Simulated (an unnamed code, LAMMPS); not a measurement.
# Gaps and forces of glassy 85GeO2-15Al2O3 (mol %) (86 atoms) up the ladder of functionals, part 2 of 2

Aim: see how levels and forces of glassy 85GeO2-15Al2O3 (mol %) (86 atoms) change from semilocal to hybrid functionals, and at what cost.

unnamed code; Kohn-Sham DFT, PBE, PAW (set soft_2), plane waves.

The cell: 22 Ge, 8 Al and 56 O. The quench rate of 25 K/ps far exceeds what a furnace or splat quench reaches. The network of bonds at the start is that of the classical potential that made the cell. Sampling is at Γ alone, for a cell whose shortest periodic width is 11 Å.

So far. Step 8 (Functional PBEsol): Forces differ from the reference by 95 meV/Å r.m.s., 12 % of their size; the pressure by -4.0 GPa and the gap by -0.050 eV. Step 9 (Functional B3LYP): Forces differ from the reference by 134 meV/Å r.m.s., 17 % of their size; the pressure by -3.2 GPa and the gap by +2.0 eV. It took 5.5 min and 17 cycles; the reference's time can't be set against it, since the two runs asked for unlike analyses.

### 11. What the reference run shows (continued)

Electrostatic potential energy in the bc plane at fractional x = 0.418, with atoms of Ge and Al and O within 0.2 Å of it. With pseudopotentials it is smooth inside the atoms' cores, unlike the true potential.

Ten even steps from '0' (-33 eV) to '9' (11 eV), each cell a mean:
```
789999887789999999998655688887
899999999999999999986200266447
899999999999999999984100152003
889999999999744899986201263004
778999999999300599998655788767
676336999999622799998557999887
773002899999877899998447999987
886103899999988899999767789988
999889999999997789998655568899
999999999999972158987567657999
999999999999972158987556557999
999999999999997678998765578999
999876678999999888999988889999
998731136899999999999999999999
977510014899999999999999999999
744520015899999999999999999999
877864457999999999999999999889
999988888999999986799999999888
999999888999999820169999999889
999999887789999820069999998436
899998743368999975689999995001
899998410037899988899999996103
889998410037899998999999999767
789988742358999999999988899887
```
Columns run along b (10.6 Å; values clipped at the 3rd and 97th percentile), rows up along c (10.6 Å). Atoms in or near the plane, at fractional coordinates: Ge at (0.76, 0.89), Ge at (0.19, 0.38), Al at (0.77, 0.59), O at (0.92, 0.87), O at (0.93, 0.13), O at (0.13, 0.71), O at (0.58, 0.20).

Mean Löwdin charges: Al +1.37, Ge +1.65, O -0.78 e (they miss 0.55 % of the electrons, so they add up to more than the cell's charge). The largest share in the top eV of filled states is O p (98 % of the projected weight), and in the lowest eV of empty states Ge s (42 % of the projected weight).

### 12. Distances and neighbours

These statistics describe the geometry on which the runs were made.

Density 3.77 g/cm³, 13.89 Å³ an atom.

Pair distribution functions g(r), in bins of 0.2 Å:

```csv
r (Å),total,O-O,O-Ge,O-Al,Ge-Ge,Ge-Al,Al-Al
1.60,1.24,0.00,2.48,3.43,0.00,0.00,0.00
1.80,3.74,0.00,8.77,6.71,0.00,0.00,0.00
2.00,0.10,0.00,0.10,0.55,0.00,0.00,0.00
2.20,0.05,0.00,0.15,0.00,0.00,0.00,0.00
2.40,0.02,0.05,0.00,0.00,0.00,0.00,0.00
2.60,0.68,1.61,0.00,0.00,0.00,0.00,0.00
2.80,1.77,4.03,0.15,0.14,0.00,0.00,0.00
3.00,0.99,1.61,0.25,0.47,0.42,2.08,4.92
3.20,0.99,0.92,0.37,0.93,2.08,4.46,1.52
3.40,0.96,0.68,0.70,0.74,3.64,2.13,1.30
3.60,0.78,0.77,0.89,1.05,0.29,0.21,0.00
3.80,0.92,0.63,1.41,0.95,0.68,0.38,0.99
4.00,1.19,0.74,1.69,1.94,0.72,0.49,0.92
4.20,1.09,0.45,1.69,1.88,0.55,1.52,0.00
4.40,1.21,0.72,1.66,1.92,1.22,0.97,0.00
4.60,1.23,1.05,1.46,1.16,1.11,1.66,0.00
4.80,0.89,0.97,0.76,0.65,1.36,0.93,1.27
5.00,0.93,1.27,0.67,0.46,0.63,1.08,2.40
5.20,1.04,1.53,0.61,0.47,1.23,0.81,0.56
```

Bonds by pair of elements; cutoffs follow the first minimum of g(r), held within bounds set by covalent radii, and pairs that aren't listed don't count as bonded:

```csv
pair A-B,cutoff (Å),bonds,mean length (Å),spread (Å),shortest (Å),B about A,A about B
O-Ge,2.08,88,1.73,0.04,1.67,1.57,4
O-Al,2.33,31,1.76,0.09,1.64,0.554,3.88
```

How many atoms have how many bonded neighbours:

```csv
element,mean,2,3,4
Al,3.88,0,1,7
Ge,4,0,0,22
O,2.12,49,7,0
```

Oxygen atoms by the number of network formers (Si, P, Ge, B, Al, As, Ga) bound to them:

```csv
network formers bound to O,O atoms,per cent
0,0,0
1,0,0
2,49,87.5
3,7,12.5
```

Network units: each former by its oxygen neighbours and how many of them bridge to another former:

```csv
former,O neighbours,bridging O,atoms
Ge,4,4,22
Al,3,3,1
Al,4,4,7
```

Rings of the network by King's shortest-path rule, up to 12 atoms, one path for each pair of neighbours; H, halogens, alkali and alkaline-earth atoms are left out, and the last column divides by all other atoms, bonded or not:

```csv
ring size (atoms),rings,per network atom
6,4,0.047
8,6,0.07
10,19,0.221
12,23,0.267
```

For some of the pairs, g(r) has its first main peak near 2.8 Å (O-O), 1.7 Å (O-Ge), 1.7 Å (O-Al), 3.3 Å (Ge-Ge) and 3.2 Å (Ge-Al). With the cutoffs above, 88 % of Al atoms have 4, all Ge atoms have 4 and 88 % of O atoms have 2 bonded neighbours. 88 % of the oxygens bridge two formers (Ge and Al) and 0 % are non-bridging; 12 % join three. The commonest Ge unit has 4 oxygens, 4 of them shared with other formers (22 of 22 atoms). Rings of 12 atoms are the most common (44 % of those counted); sizes run from 6 to 12, where the search stops.

Local excerpt of 13 atoms (numbers count through the whole input) about O48, which has 3 bonded neighbours where the commonest count for O is 2; x, y, z are measured from there.

```csv
atom,x,y,z,distance (Å),bonds,Löwdin charge (e),Fx,Fy,Fz (eV/Å)
O48,0.00,0.00,0.00,0.00,3,-0.75,-2.18,0.18,0.81
Ge22,0.69,-0.59,1.54,1.79,4,1.65,1.54,-0.50,-0.29
Ge10,0.54,0.32,-1.70,1.82,4,1.64,1.53,-0.42,0.07
Al26,-1.99,-0.16,-0.11,2.00,4,1.37,0.04,0.71,-0.46
O40,-0.29,1.79,-1.95,2.66,2,-0.75,-1.10,-0.17,-1.37
O81,0.04,-1.08,-2.49,2.71,2,-0.81,-0.79,0.45,-1.10
O64,-2.08,-1.83,0.18,2.78,2,-0.81,1.22,0.12,0.12
O84,1.41,-2.11,1.17,2.80,2,-0.76,0.09,-0.57,1.28
O68,2.24,0.37,-1.75,2.87,2,-0.82,0.92,0.45,-0.47
O76,1.96,0.45,2.07,2.89,2,-0.75,0.13,1.40,1.10
O52,-0.47,-0.73,2.76,2.89,2,-0.75,-1.31,0.04,-1.04
O60,-2.57,1.16,0.80,2.93,2,-0.81,-0.25,-0.29,1.31
O45,-2.85,0.01,-1.63,3.28,2,-0.79,0.52,-0.65,-0.05
```

The column of bonds counts only the pairs O-Ge within 2.08 Å, O-Al within 2.33 Å; other neighbours, such as metal atoms beside each other in a compound, aren't counted, and periodic images can show an atom twice.

### 13. What came out

| Item | Value |
| --- | --- |
| free energy per atom | -1518.3006 eV/atom |
| pressure | 8.607 GPa |
| r.m.s. force component | 0.8022 eV/Å |
| gap (highest filled to lowest empty level) | 2.07 eV |
| wall time of the 7 DFT runs | 20 min |

In order of size, the gap is 1.95 eV (LDA), 2.02 eV (PBEsol), 2.07 eV (PBE), 2.65 eV (r2SCAN), 3.84 eV (HSE06), 4.06 eV (B3LYP) and 4.60 eV (PBE0). Among the changes of functional, dispersion, potentials or spin set against this reference, functional LDA moves the forces most, by 193 meV/Å r.m.s. (24 %). The gap changes by +1.77 eV with HSE06.

The highest filled and lowest empty levels differ by 2.07 eV (at Γ alone); a semilocal functional tends to put such gaps too low. In a disordered cell it changes from sample to sample, and tail or defect levels can set it. With the cutoffs above, 88 % of Al atoms have 4, all Ge atoms have 4 and 88 % of O atoms have 2 bonded neighbours. 88 % of the oxygens bridge two formers (Ge and Al) and 0 % are non-bridging; 12 % join three.

Caveats: The geometry was minimised with a classical potential after classical dynamics and isn't relaxed at this level: its force components are 0.80 eV/Å r.m.s. The classical run held zero pressure, yet DFT finds 8.6 GPa in this frame, which points to a density or bond lengths far off those of this functional.

Measured cost of this study's runs, whether or not they are used above (Al4Ge11O28, 86 atoms), on shared hosts:

| program | run | level | k-mesh | cutoff | hardware | wall time |
| --- | --- | --- | --- | --- | --- | --- |
| unnamed code | SCF and DOS | PBE | 1×1×1 | 420 eV | 4 threads of Arm Neoverse V2 | 22 s |
| unnamed code | SCF and DOS | HSE06 | 1×1×1 | 420 eV | 4 threads of Arm Neoverse V2 | 6.3 min |
| unnamed code | SCF and DOS | r2SCAN | 1×1×1 | 500 eV | 4 threads of Arm Neoverse V2 | 42 s |
| unnamed code | SCF and DOS | LDA | 1×1×1 | 420 eV | 4 threads of Arm Neoverse V2 | 19 s |
| unnamed code | SCF and DOS | PBE0 | 1×1×1 | 420 eV | 4 threads of Arm Neoverse V2 | 6.6 min |
| unnamed code | SCF and DOS | PBEsol | 1×1×1 | 420 eV | 4 threads of Arm Neoverse V2 | 21 s |
| unnamed code | SCF and DOS | B3LYP | 1×1×1 | 420 eV | 4 threads of Arm Neoverse V2 | 5.5 min |

[Logs are printed without paths, hosts, clocks, repeated set-up lines and the standing remarks that a program may print on its own settings, such as how far it seeks lower states.]

[Hosts, paths, dates, database ids (printed as entryN), source tags and the programs' standing remarks are cut or masked in the printed files.]
